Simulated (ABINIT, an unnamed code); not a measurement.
# Calculated records

## AlSi3 (Fm-3m): from the cell to the phonon bands

The structure is cubic, space group Fm-3m (No. 225). The conventional cell has a = 6.197 Å, b = 6.197 Å, c = 6.197 Å, α = 90.00°, β = 90.00°, γ = 90.00°. Nearest to Al lie 8 Si at 2.68 Å. Nearest to Si lie 8 Si at 2.68 Å. Nearest to Si lie 4 Si at 2.68 Å and 4 Al at 2.68 Å. Farther neighbours are not listed.

| Property | Result |
| --- | --- |
| method | DFT PBEsol, scalar-relativistic, plane waves, PseudoDojo stringent norm-conserving pseudopotentials |
| program | ABINIT 10.8.3 |
| settings of one run | cutoff 16 Ha, 8×8×8 k-mesh, nonlocal form spherical harmonics, methfessel-paxton occupations, smearing width 0.01 Ha, tolvrs 1.00e-10, 2×2×2 q-mesh |
| notes | The structure was built from a prototype and need not be the compound’s stable phase. The program’s warnings: ASR/=0 not allowed with q/=0 => ASR reset to 0 locally 
. The most unstable solved mode lies at q = (0.5, 0, 0), on the zone boundary, so the distortion that it points to doubles the cell. These are harmonic frequencies at zero temperature: anharmonic shifts and linewidths and thermal expansion are left out. In a metal the frequencies hang on the k mesh and the smearing, most of all near Kohn anomalies. The runs are without spin polarisation, although the cell has an odd electron count or an open d or f shell, so a magnetic state was not tested. The q mesh stands for a supercell only 8.8 Å across, so branches between the solved wavevectors are rough. |
| space group after relaxation | Fm-3m |
| volume per atom | 14.9 Å³ |
| highest optical zone-centre mode (no LO-TO term) | 260.8 cm⁻¹ |
| lowest optical zone-centre mode | 182.9 cm⁻¹ |
| q mesh | 2×2×2 |
| lowest mode on the q mesh (acoustic ones at the zone centre apart) | -113.3 cm⁻¹ |
| imaginary modes on the q mesh | yes |

AlSi3 (Fm-3m) is unstable: a mode solved on the 2×2×2 mesh is imaginary, 113i cm⁻¹; its spectrum reaches 287 cm⁻¹. At the PBEsol level the optical modes of AlSi3 (Fm-3m) at the zone centre run from 183 to 261 cm⁻¹.

Measured cost of this study's runs, whether or not they are used above (PBEsol, AlSi3, 4 atoms), on shared hosts:

| program | run | k-mesh | cutoff | q-mesh | hardware | wall time |
| --- | --- | --- | --- | --- | --- | --- |
| unnamed code | SCF | 6×6×6 | 544.2 eV | – | 4 threads of Intel Xeon Platinum 8259CL at 2.50GHz (Skylake/Cascade Lake) | 0.4 s |
| unnamed code | cell relaxation | 8×8×8 | 544.2 eV | – | 4 threads of Intel Xeon Platinum 8259CL at 2.50GHz (Skylake/Cascade Lake) | 2.2 s |

Each time is that of one step. Some steps read the files of earlier runs, which need not all be listed here.

[Hosts, paths, dates, database ids (printed as entryN), source tags and the programs' standing remarks are cut or masked in the printed files.]
